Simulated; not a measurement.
## Random rock-salt alloy of NbC and TiC (64 atoms): cost and accuracy of settings

Aim: see how far forces, energy and pressure of random rock-salt alloy of NbC and TiC (64 atoms) move when the settings change, and what each change costs. A setting counts as converged where the r.m.s. difference of forces stays under 1 % of the r.m.s. force.

Program: an electronic-structure code. Level of theory: Kohn-Sham DFT, PBE, PAW (set soft_2), plane waves. Results are calculated unless marked as measured.

## Step 1: The starting structure

The cell holds 64 atoms: 24 Ti, 32 C and 8 Nb. Its edges and angles: a = 8.727 Å, b = 8.727 Å, c = 8.727 Å, α = 90.0°, β = 90.0°, γ = 90.0°. It derives from NbC (rock-salt) and TiC, repeated 2×2×2. Rock-salt NbC, 2 x 2 x 2 conventional cells, 24 of 32 Nb sites given to Ti at random (x = 0.750), lattice by Vegard's rule (a = 4.364 Å); not relaxed, displaced by a Gaussian of 0.02 Å.

What the set-up can't give: The host structure and its lattice constant were typed by rule, without a check against the phase diagram.

## Step 2: Plane-wave single point

The first run fixes the reference, at a cutoff of 420 eV.

input.yaml reads:

```yaml
crystal:
  lattice:
    - [8.727, 0.0, 0.0]
    - [0.0, 8.727, 0.0]
    - [0.0, 0.0, 8.727]
  atoms:
    - { symbol: Ti, position: [0.00202, 0.99924, 0.00137] }
    - { symbol: C, position: [0.25233, 0.00287, 0.99899] }
    - { symbol: Nb, position: [0.99947, 0.25154, 0.25091] }
    - { symbol: C, position: [0.2525, 0.25116, 0.25305] }
    - { symbol: Ti, position: [0.24842, 0.00365, 0.24896] }
    - { symbol: C, position: [0.0027, 0.0028, 0.24672] }
    - { symbol: Ti, position: [0.24728, 0.25415, 0.99801] }
    - { symbol: C, position: [0.00019, 0.25351, 0.99861] }
    - { symbol: Ti, position: [0.99905, 0.99993, 0.49985] }
    - { symbol: C, position: [0.25246, 0.00221, 0.49769] }
    - { symbol: Ti, position: [0.99943, 0.25385, 0.75143] }
    - { symbol: C, position: [0.25125, 0.25206, 0.75191] }
    - { symbol: Ti, position: [0.25191, 0.99705, 0.75045] }
    - { symbol: C, position: [0.99954, 0.00449, 0.74919] }
    - { symbol: Nb, position: [0.25133, 0.25078, 0.49704] }
    - { symbol: C, position: [0.99952, 0.24396, 0.49992] }
    - { symbol: Nb, position: [0.00312, 0.50025, 0.99629] }
    - { symbol: C, position: [0.25134, 0.499, 0.99662] }
    - { symbol: Nb, position: [0.99517, 0.75294, 0.24903] }
    - { symbol: C, position: [0.24917, 0.7492, 0.25144] }
    - { symbol: Ti, position: [0.25231, 0.50184, 0.24899] }
    - { symbol: C, position: [0.0019, 0.50392, 0.2517] }
    - { symbol: Nb, position: [0.25089, 0.75173, 0.9992] }
    - { symbol: C, position: [0.00203, 0.74946, 0.99928] }
    - { symbol: Ti, position: [0.00421, 0.49869, 0.50005] }
    - { symbol: C, position: [0.24565, 0.49908, 0.49898] }
    - { symbol: Ti, position: [0.00398, 0.75321, 0.74727] }
    - { symbol: C, position: [0.24861, 0.75022, 0.74828] }
    - { symbol: Ti, position: [0.24829, 0.50049, 0.74828] }
    - { symbol: C, position: [0.00468, 0.50145, 0.74437] }
    - { symbol: Ti, position: [0.25009, 0.75054, 0.50083] }
    - { symbol: C, position: [0.9963, 0.75158, 0.50041] }
    - { symbol: Ti, position: [0.50322, 0.99716, 0.9997] }
    - { symbol: C, position: [0.75082, 0.99701, 0.9974] }
    - { symbol: Ti, position: [0.50093, 0.24533, 0.24959] }
    - { symbol: C, position: [0.74707, 0.24811, 0.25008] }
    - { symbol: Ti, position: [0.74711, 0.00108, 0.24905] }
    - { symbol: C, position: [0.49749, 0.00297, 0.24779] }
    - { symbol: Nb, position: [0.7516, 0.24956, 0.99907] }
    - { symbol: C, position: [0.49922, 0.24508, 0.00162] }
    - { symbol: Ti, position: [0.49969, 0.00138, 0.49719] }
    - { symbol: C, position: [0.74891, 0.00273, 0.50029] }
    - { symbol: Nb, position: [0.49855, 0.25025, 0.74977] }
    - { symbol: C, position: [0.74446, 0.25148, 0.75068] }
    - { symbol: Ti, position: [0.75162, 0.0007, 0.74794] }
    - { symbol: C, position: [0.50093, 0.99726, 0.75155] }
    - { symbol: Ti, position: [0.74942, 0.24696, 0.50074] }
    - { symbol: C, position: [0.49981, 0.25289, 0.4983] }
    - { symbol: Ti, position: [0.5026, 0.50027, 0.00281] }
    - { symbol: C, position: [0.74795, 0.50169, 0.00038] }
    - { symbol: Ti, position: [0.50015, 0.74806, 0.25021] }
    - { symbol: C, position: [0.7504, 0.75166, 0.25299] }
    - { symbol: Ti, position: [0.75196, 0.49918, 0.25097] }
    - { symbol: C, position: [0.50397, 0.49542, 0.24799] }
    - { symbol: Ti, position: [0.75157, 0.749, 0.00254] }
    - { symbol: C, position: [0.49743, 0.74636, 0.00223] }
    - { symbol: Nb, position: [0.49881, 0.50006, 0.49943] }
    - { symbol: C, position: [0.74934, 0.50039, 0.50426] }
    - { symbol: Ti, position: [0.49666, 0.74875, 0.75088] }
    - { symbol: C, position: [0.7535, 0.74982, 0.75158] }
    - { symbol: Ti, position: [0.75099, 0.49882, 0.75095] }
    - { symbol: C, position: [0.50069, 0.50038, 0.74898] }
    - { symbol: Ti, position: [0.74997, 0.75804, 0.49974] }
    - { symbol: C, position: [0.50022, 0.74923, 0.50384] }
kpoints:
  mp_grid: { grid: [2, 2, 2] }
hamiltonian:
  xc: pbe
scf:
  occupations: { method: fermi_dirac, width: 0.05 }
output:
  forces: true
  stress: true
  populations: true
  dos:
    method: { smearing: { sigma: 0.1 } }
    de: 0.1
    projected: { site_lists: { C: [C], Nb: [Nb], Ti: [Ti] } }
  eigenvalues: true
  write_density: true
  write_potential: true
  volumetric_format: npy
```

Launch:

```bash
> dft run input.yaml --threads 4 --pin off --max-ram 8192MiB --backend cpu --events-out ev --progress --plain --runs-dir out
```

Numbers of over 12 decimals in the logs are rounded to 6 here.

Log:

```text
Engine: dft, aarch64-unknown-linux-gnu
Pseudopotentials: kind: paw
Pseudopotential: Ti, paw, valence charge 12, recommended cutoff 420 eV (normal), Ti.paw
Pseudopotential: C, paw, valence charge 4, recommended cutoff 420 eV (normal), C.paw
Pseudopotential: Nb, paw, valence charge 13, recommended cutoff 420 eV (normal), Nb.paw
[... 5 lines on functional and potentials left out ...]
Crystal: 64 atoms, lattice volume = 664.653 Å³
Basis set: ecut = 420 eV, 13037 PW (Γ), exchange–correlation on 120×120×120 points (8 copies of the dense FFT grid, shifted against one another)
Bands: 324, of which v1, the nominal top of the filled ones, is band 260 counted from 1 (259 counted from 0)
Symmetry: 1 space group operations
Space group: P1 (ITA 1), of the structure as read, at distance tolerance 8.7e-5 Å
k-points: 8
[... 7 lines on functional and potentials left out ...]
Initial density: superposition of atomic densities (neutral atoms: chi_scale 0, normalization atom), corrected by the library's trained network
Initial wavefunctions: pseudopotential atomic-orbital guess
Functional: x = pbe(κ = 0.804, μ = 0.219515), c = pbe(β = 0.066725)
SCF iter   1: F=—  HF=-104490.021236 eV  |F-HF|=—  |Δ(HF+E_count)|=         —  Δρ=4.12e-3  dr2=2.13e-1  ethr=1.77e-3  ⟨swp⟩=4.0  Hψ=9354  notcnv=0  defer=8
preconditioner: auto → Kerker (q_TF=auto, 2.619 Å⁻¹)  [metal: Δε(μ)=0.017 eV  Ē_g=6.925 eV  σ=0.050 eV  W_gap=0.08  n_scr=202 (ndim 8)  ℏωp=23.4 eV  f_vac=0.000  D(μ)=32.11/eV (n_scr^D=256)]
SCF iter   2: F=—  HF=-104489.996608 eV  |F-HF|=—  |Δ(HF+E_count)|=   2.46e-2  Δρ=1.72e-3  dr2=5.07e-2  ethr=4.09e-5  ⟨swp⟩=2.0  Hψ=3755  notcnv=0  defer=156
SCF iter   3: F=—  HF=-104489.991662 eV  |F-HF|=—  |Δ(HF+E_count)|=   4.95e-3  Δρ=5.17e-4  dr2=6.33e-3  ethr=9.75e-6  ⟨swp⟩=2.0  Hψ=3007  notcnv=0  defer=156
SCF iter   4: F=—  HF=-104489.991008 eV  |F-HF|=—  |Δ(HF+E_count)|=   6.54e-4  Δρ=1.54e-4  dr2=4.91e-4  ethr=1.22e-6  ⟨swp⟩=2.0  Hψ=3081  notcnv=0  defer=156
SCF iter   5: F=—  HF=-104489.990951 eV  |F-HF|=—  |Δ(HF+E_count)|=   5.73e-5  Δρ=4.09e-5  dr2=4.03e-5  ethr=9.44e-8  ⟨swp⟩=2.4  Hψ=3016  notcnv=0  defer=156
SCF iter   6: F=—  HF=-104489.990296 eV  |F-HF|=—  |Δ(HF+E_count)|=   6.54e-4  Δρ=1.67e-5  dr2=5.06e-6  ethr=7.75e-9  ⟨swp⟩=2.1  Hψ=4448  notcnv=0  defer=160
SCF iter   7: F=—  HF=-104489.990296 eV  |F-HF|=—  |Δ(HF+E_count)|=   3.71e-7  Δρ=3.66e-6  dr2=1.78e-7  ethr=9.73e-10  ⟨swp⟩=2.0  Hψ=2998  notcnv=0  defer=161
SCF iter   8: F=-104489.990296 eV  HF=-104489.990296 eV  |F-HF|=1.05e-8  |Δ(HF+E_count)|=   1.90e-8  Δρ=1.08e-6  dr2=1.49e-8  ethr=1.92e-11  ⟨swp⟩=13.5  Hψ=14588  notcnv=0
SCF 1 converged in 8 iterations: F = -104489.990296 eV  dr2 = 1.49e-8
  greatest PAW one-centre occupation: 0.999 electrons in one spin orbital (limit 2), on the Ti atom at site 26 (counted from 0), in its partial waves of l = 0
SCF converged after 8 iterations
Free energy (F): -104489.990296 eV
Harris-Foulkes:  -104489.990296 eV  (|F-HF|=1.05e-8)
Internal energy: -104489.738956 eV  (E = F + TS)
E sigma→0 (E₀):  -104489.864626 eV
Entropy (-TS):   -0.251340 eV (-3.927 meV/atom)
Fermi energy:    16.368596 eV
--- Per-component energies (eV) ---
  E_band       = -2897.873296
  E_kinetic    = 12587.100454
  E_local      = -24225.566031  (includes V_loc(G=0)·N_el)
  E_nonlocal   = 1919.284435
  E_hartree    = 9275.777896
  E_xc         = -5344.563925
  E_vxc        = -6622.380834  (∫ρ·V_xc dr)
  E_paw        = -52857.764337  (= ΣΔE_a)
  E_vpaw       = -5107.873853  (= ΣTr[D̂ρ^β])
  E_aug_tail   = 0.003487  (compensation charges beyond the density's cutoff)
  E_ewald      = -45844.010935
  E_smearing   = -0.251340  (= −TS)
  E_closure    = 0.000000  (closes the sum)
  Σ components = -104489.990296   (vs F -104489.990296, Δ=0.00e0)
--- Forces (eV/Å), atoms counted from 1 ---
  atom   1  Ti    -0.18485013     0.22912989    -0.67034416
  atom   2  C     -0.27819655     0.11732769     0.07936200
  atom   3  Nb    -0.11076645    -0.25709525     0.00407228
  atom   4  C      0.01159745     0.10866269    -0.99372239
  atom   5  Ti     0.53021688    -0.57396053     0.00729739
  atom   6  C     -0.40033772    -0.09606424     0.31398233
  atom   7  Ti     0.51152021    -0.66095543     0.12856953
  atom   8  C      0.46373116    -0.72062804    -0.21702761
  atom   9  Ti     0.20506590     0.07149065     0.28374858
  atom  10  C     -0.31709499    -0.61861385     0.16335784
  atom  11  Ti     0.15158589    -0.75939237    -0.52466124
  atom  12  C     -0.56982625    -0.15146318     0.10606192
  atom  13  Ti    -0.27606491     0.58457182    -0.13467901
  atom  14  C      0.25707916    -0.36772049     0.06228936
[...]
atom  63  Ti    -0.17597942    -0.88728344     0.58473546
  atom  64  C     -0.16149112     0.59949660    -0.50506260
  max |Σ_I F_I| component: 8.42e-6 eV/Å
--- Stress (GPa, compression-positive) ---
        3.110801       0.053255       0.138544
        0.053255       2.463201      -0.027953
        0.138544      -0.027953       2.540020
  P = ⅓ Tr σ = 2.7047 GPa (27.047 kbar)
--- Band table (eV; the first three rows and the last of 8) ---
  k-point 0: bands = ["-40.9654", "-40.9246", "-40.9192", "-40.9026", [... 308 levels ...], "18.7256", "18.7317", "18.7539", "18.7671", "18.7790", "18.7882", "18.8047", "18.8093", "18.8242", "18.8410", "18.8569", "19.1078"]
[...]
--- Löwdin populations: 64 sites ---
  site symbol       q [e]
     0     Ti     11.1515
     1      C      4.7680
     2     Nb     12.3478
[...]
63      C      4.7650
  spilling = 0.002985 (of n_electrons = 520.000000)
```

Run time: 89 s. Hardware: 4 threads of Arm Neoverse V2, shared host; peak memory 4.7 GiB; 5.8 min of CPU time.

Numbers from this run:

| Item | Value |
| --- | --- |
| free energy | -104489.9903 eV |
| free energy per atom | -1632.6561 eV/atom |
| SCF cycles | 8 |
| pressure | 2.705 GPa |
| r.m.s. force component | 0.3827 eV/Å |
| longest force | 1.195 eV/Å |
| Fermi energy | 16.37 eV |
| levels partly filled by over 2 per cent | 46 |
| spilling of the projection | 0.002985 |

The r.m.s. force component of 0.38 eV/Å and the pressure of 2.7 GPa set the scale for the differences below.

## Step 3: Support functions medium

With localised support functions most steps grow linearly with size, though the diagonalisation grows faster unless the density matrix is cut; this run measures error and cost at this size. The level medium gives here a grid of 48×48×48 points and a radius of 3.45 Å.

This step: Kohn-Sham DFT, PBE, PAW (set soft_2), localised support functions (medium).

input.yaml, the sections that differ from step 2:

```yaml
scf:
  occupations: { method: fermi_dirac, width: 0.05 }
  eigensolver: { kind: { support_functions: { accuracy: medium } } }
  max_iter: 150
output:
  forces: true
  stress: true
  eigenvalues: true
# crystal, kpoints, hamiltonian: as in step 2
```

Log:

```text
Warning: scf.eigensolver.kind.support_functions: disabling space-group detection — the functions' gradient is summed over unrotated k-points, so no spatial operation reduces the k-mesh or symmetrises the density; time reversal is kept, so that k and −k are solved as one point where they differ and the mesh holds both, and exact exchange and, on two spinor components, a DFT+U term hold to it where the run has them: [...]
settings of this run that can trade accuracy for cost: scf.eigensolver.kind.support_functions [...]
[...]
Crystal: 64 atoms, lattice volume = 664.653 Å³
Basis set: ecut = 420 eV, 13037 PW (Γ), exchange–correlation on 128×128×128 points (8 copies of the dense FFT grid, shifted against one another)
Bands: 312, of which v1, the nominal top of the filled ones, is band 260 counted from 1 (259 counted from 0)
Symmetry: 1 space group operations
k-points: 8
[...]
Eigensolver: Support functions (medium, 48×48×48 points, laid for a spacing of at most 0.228497 Å, radius 3.445104 Å, 1 species' potentials softened for the grid, 3 wholly corrected for its errors in the mean over positions, 3 with the egg-box correction, energy correction by stochastic trace)
[...]
SCF iter   1: F=—  HF=-104523.302774 eV  |F-HF|=—  |Δ(HF+E_count)|=         —  Δρ=1.52e-1  dr2=2.29e2  ethr=1.00e-1
[...]
SCF iter   9: F=—  HF=-104490.115061 eV  |F-HF|=—  |Δ(HF+E_count)|=   4.78e-3  Δρ=1.28e-5  dr2=1.81e-6  ethr=2.26e-9  κ⁻¹=2.1e-7(r=7)
SCF iter  10: F=-104490.118453 eV  HF=-104490.118453 eV  |F-HF|=2.02e-7  |Δ(HF+E_count)|=   3.39e-3  Δρ=5.88e-6  dr2=3.31e-7  ethr=3.49e-10
SCF 1 converged in 10 iterations: F = -104490.144070 eV  dr2 = 3.31e-7
[...]
SCF converged after 10 iterations
Stability not checked: this state was not tested for a lower state beside it, because the mixer in use, unlike msr1, does not test its closes by its own steps (another_mixer; see scf.mixing.algorithm and scf.lower_state_search)
Free energy (F): -104490.144070 eV
[...]
Internal energy: -104489.893167 eV  (E = F + TS)
E sigma→0 (E₀):  -104490.018618 eV
Entropy (-TS):   -0.250903 eV (-3.920 meV/atom)
Fermi energy:    16.368253 eV
[...]
Σ components = -104490.144070   (vs F -104490.144070, Δ=0.00e0)
--- Forces (eV/Å), atoms counted from 1 ---
  atom   1  Ti    -0.18474149     0.22856471    -0.67090883
  atom   2  C     -0.27808735     0.11786271     0.07956372
  atom   3  Nb    -0.11103891    -0.25720950     0.00460721
  atom   4  C      0.01242183     0.10896093    -0.99320749
[...]
atom  64  C     -0.16160991     0.59956286    -0.50485277
  max |Σ_I F_I| component: 2.24e-3 eV/Å
--- Stress (GPa, compression-positive) ---
        3.057466       0.053230       0.138699
        0.053230       2.408657      -0.028298
        0.138699      -0.028298       2.486152
  P = ⅓ Tr σ = 2.6508 GPa (26.508 kbar)
--- Band table (eV; the first three rows and the last of 8) ---
[...]
```

Elapsed: 4.6 min, on 4 threads; peak memory 2.4 GiB.

The program notes that the band table was not solved further than the SCF left it and it switched symmetry off.

Keys that differ from the reference: support_functions.accuracy = "medium" and scf.max_iter = 150.

Forces differ from the reference by 0.35 meV/Å r.m.s., 0.092 % of their size, well within a tolerance of 1 %; the energy by -2.4 meV/atom and the pressure by -0.054 GPa. It took 4.6 min and 10 cycles; the reference's time can't be set against it, since the two runs asked for unlike analyses.

## Step 4: Functional BLYP

BLYP pairs Becke exchange with LYP correlation, a common choice for molecules and liquids; it tends to underbind solids.

This step: Kohn-Sham DFT, BLYP, PAW (set soft_2), plane waves.

input.yaml, the sections that differ from step 3:

```yaml
hamiltonian:
  xc: blyp
scf:
  occupations: { method: fermi_dirac, width: 0.05 }
output:
  forces: true
  stress: true
  populations: intrinsic
  dos:
    method: { smearing: { sigma: 0.15 } }
    de: 0.1
    projected: { site_lists: { C: [C], Nb: [Nb], Ti: [Ti] } }
  eigenvalues: true
# crystal, kpoints: as in step 3
```

Log:

```text
[...]
Crystal: 64 atoms, lattice volume = 664.653 Å³
Basis set: ecut = 420 eV, 13037 PW (Γ), exchange–correlation on 120×120×120 points (8 copies of the dense FFT grid, shifted against one another)
Bands: 324, of which v1, the nominal top of the filled ones, is band 260 counted from 1 (259 counted from 0)
Symmetry: 1 space group operations
[...]
k-points: 8
[...]
SCF iter   1: F=—  HF=-104767.299594 eV  |F-HF|=—  |Δ(HF+E_count)|=         —  Δρ=2.04e-2  dr2=3.11e0  ethr=1.77e-3  ⟨swp⟩=4.0  Hψ=9370  notcnv=0  defer=7
[...]
SCF iter   8: F=—  HF=-104766.442596 eV  |F-HF|=—  |Δ(HF+E_count)|=   2.44e-8  Δρ=3.32e-6  dr2=2.35e-7  ethr=5.29e-10  ⟨swp⟩=2.0  Hψ=3117  notcnv=0  defer=152
SCF iter   9: F=-104766.442596 eV  HF=-104766.442596 eV  |F-HF|=8.29e-10  |Δ(HF+E_count)|=   1.22e-9  Δρ=1.29e-6  dr2=1.15e-8  ethr=1.92e-11  ⟨swp⟩=9.1  Hψ=7960  notcnv=0
SCF 1 converged in 9 iterations: F = -104766.442596 eV  dr2 = 1.15e-8
[...]
SCF converged after 9 iterations
Free energy (F): -104766.442596 eV
[...]
Internal energy: -104766.188401 eV  (E = F + TS)
E sigma→0 (E₀):  -104766.315498 eV
Entropy (-TS):   -0.254195 eV (-3.972 meV/atom)
Fermi energy:    16.810382 eV
[...]
Σ components = -104766.442596   (vs F -104766.442596, Δ=0.00e0)
--- Forces (eV/Å), atoms counted from 1 ---
  atom   1  Ti    -0.18585196     0.22599104    -0.69894443
  atom   2  C     -0.28587090     0.13487155     0.07428088
  atom   3  Nb    -0.11744228    -0.27225589     0.02793421
  atom   4  C      0.04312653     0.10618964    -1.02678803
[...]
atom  64  C     -0.16302899     0.63776865    -0.50769223
  max |Σ_I F_I| component: 4.85e-5 eV/Å
--- Stress (GPa, compression-positive) ---
       11.836675       0.061537       0.144119
        0.061537      11.182616      -0.031745
        0.144119      -0.031745      11.260483
  P = ⅓ Tr σ = 11.4266 GPa (114.266 kbar)
--- Band table (eV; the first three rows and the last of 8) ---
[...]
--- intrinsic populations: 64 sites ---
  site symbol       q [e]
     0     Ti     11.1627
     1      C      4.8125
     2     Nb     12.3318
[...]
63      C      4.8083
  spilling = -0.000000 (of n_electrons = 520.000000)
```

It took 88 s on 4 threads; peak memory 4.7 GiB.

Forces differ from the reference by 24 meV/Å r.m.s., 6.4 % of their size; the pressure by +8.7 GPa.

## Step 5: Dispersion D3(BJ)+ATM

Semilocal functionals miss long-range dispersion, so a term for it is added. Such a term doesn't depend on the density, so the levels stay.

This step: Kohn-Sham DFT, PBE+D3(BJ) with three-body term, PAW (set soft_2), plane waves.

Changes to input.yaml since step 4:

```diff
@@ -10,3 +10,4 @@
 hamiltonian:
-  xc: blyp
+  xc: pbe
+  dispersion: d3bjatm
 scf:
@@ -16,3 +17,3 @@
   stress: true
-  populations: intrinsic
+  populations: true
   dos:
```

Log:

```text
[...]
Crystal: 64 atoms, lattice volume = 664.653 Å³
Basis set: ecut = 420 eV, 13037 PW (Γ), exchange–correlation on 120×120×120 points (8 copies of the dense FFT grid, shifted against one another)
Bands: 324, of which v1, the nominal top of the filled ones, is band 260 counted from 1 (259 counted from 0)
Symmetry: 1 space group operations
[...]
k-points: 8
[...]
SCF iter   1: F=—  HF=-104516.342883 eV  |F-HF|=—  |Δ(HF+E_count)|=         —  Δρ=4.12e-3  dr2=2.13e-1  ethr=1.77e-3  ⟨swp⟩=4.0  Hψ=9354  notcnv=0  defer=8
[...]
SCF iter   7: F=—  HF=-104516.311943 eV  |F-HF|=—  |Δ(HF+E_count)|=   3.71e-7  Δρ=3.66e-6  dr2=1.78e-7  ethr=9.73e-10  ⟨swp⟩=2.0  Hψ=2998  notcnv=0  defer=161
SCF iter   8: F=-104516.311943 eV  HF=-104516.311943 eV  |F-HF|=1.06e-8  |Δ(HF+E_count)|=   1.89e-8  Δρ=1.08e-6  dr2=1.50e-8  ethr=1.92e-11  ⟨swp⟩=8.9  Hψ=8313  notcnv=0
SCF 1 converged in 8 iterations: F = -104516.311943 eV  dr2 = 1.50e-8
[...]
SCF converged after 8 iterations
Free energy (F): -104516.311943 eV
[...]
Internal energy: -104516.060603 eV  (E = F + TS)
E sigma→0 (E₀):  -104516.186273 eV
Entropy (-TS):   -0.251340 eV (-3.927 meV/atom)
Fermi energy:    16.368596 eV
[...]
Σ components = -104516.311943   (vs F -104516.311943, Δ=0.00e0)
--- Forces (eV/Å), atoms counted from 1 ---
  atom   1  Ti    -0.18288329     0.23087420    -0.67038246
  atom   2  C     -0.27919735     0.11902947     0.08007305
  atom   3  Nb    -0.11020327    -0.25631405     0.00541349
  atom   4  C      0.01184880     0.10942026    -0.99519509
[...]
atom  64  C     -0.16260784     0.59960552    -0.50551405
  max |Σ_I F_I| component: 7.25e-6 eV/Å
--- Stress (GPa, compression-positive) ---
       -2.768436       0.054122       0.140015
        0.054122      -3.412590      -0.028280
        0.140015      -0.028280      -3.339407
  P = ⅓ Tr σ = -3.1735 GPa (-31.735 kbar)
--- Band table (eV; the first three rows and the last of 8) ---
[...]
--- Löwdin populations: 64 sites ---
  site symbol       q [e]
     0     Ti     11.1515
     1      C      4.7680
     2     Nb     12.3478
[...]
63      C      4.7650
  spilling = 0.002985 (of n_electrons = 520.000000)
```

It took 85 s on 4 threads; peak memory 4.7 GiB; 5.5 min of CPU time.

Forces differ from the reference by 1.1 meV/Å r.m.s., 0.29 % of their size; the pressure by -5.9 GPa.

(Continued in part 2 of 2.)

[Logs are printed without paths, hosts, clocks, repeated set-up lines and the standing remarks that a program may print on its own settings, such as how far it seeks lower states.]

[Hosts, paths, dates, database ids (printed as entryN), source tags and the programs' standing remarks are cut or masked in the printed files.]
